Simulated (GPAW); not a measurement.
Records of electronic-structure calculations.

```xyz
5
Lattice="2.510 0.000 0.000 1.255 2.174 0.000 0.000 0.000 24.130" Properties=species:S:1:pos:R:3 subject="Si/Co(0001) in an electric field" method="GPAW, PAW setups; slab in vacuum (and 2 further levels or steps)" program="GPAW 26.7.0" settings_of_one_run="mode pw, cutoff 400 eV, PBE, k mesh (14, 14), fermi-dirac smearing, smearing width 0.1 eV, nbands 200, dipole on, probe 5.8 Å, collinear spin, starting moments 1.7 1.7 1.7 1.7 0 μB" cost="10 runs, 4.1 h in all on 1 thread of Arm Neoverse V1, shared host (the runs of this entry)" notes="One magnetic start was tried; another order may lie lower. The in-plane lattice was kept as typed, which isn’t the functional’s own and leaves some strain; spin-orbit coupling and temperature are left out." work_function_upper_and_lower_face="4.607 and 5.011 eV" dipole_along_the_normal="0.0123 e Å" induced_dipole_per_field="0.338 e Å per V/Å" out_of_plane_polarisability_per_area_alpha_eps_0_a="11.2 Å"
Co    2.510    1.449    8.000
Co    0.000    0.000   10.036
Co    2.510    1.449   12.055
Co    0.000    0.000   14.057
Si    2.510    1.449   16.014
```

[Logs are printed without paths, hosts, clocks, repeated set-up lines and the standing remarks that a program may print on its own settings, such as how far it seeks lower states.]

[Hosts, paths, dates, database ids (printed as entryN), source tags and the programs' standing remarks are cut or masked in the printed files.]
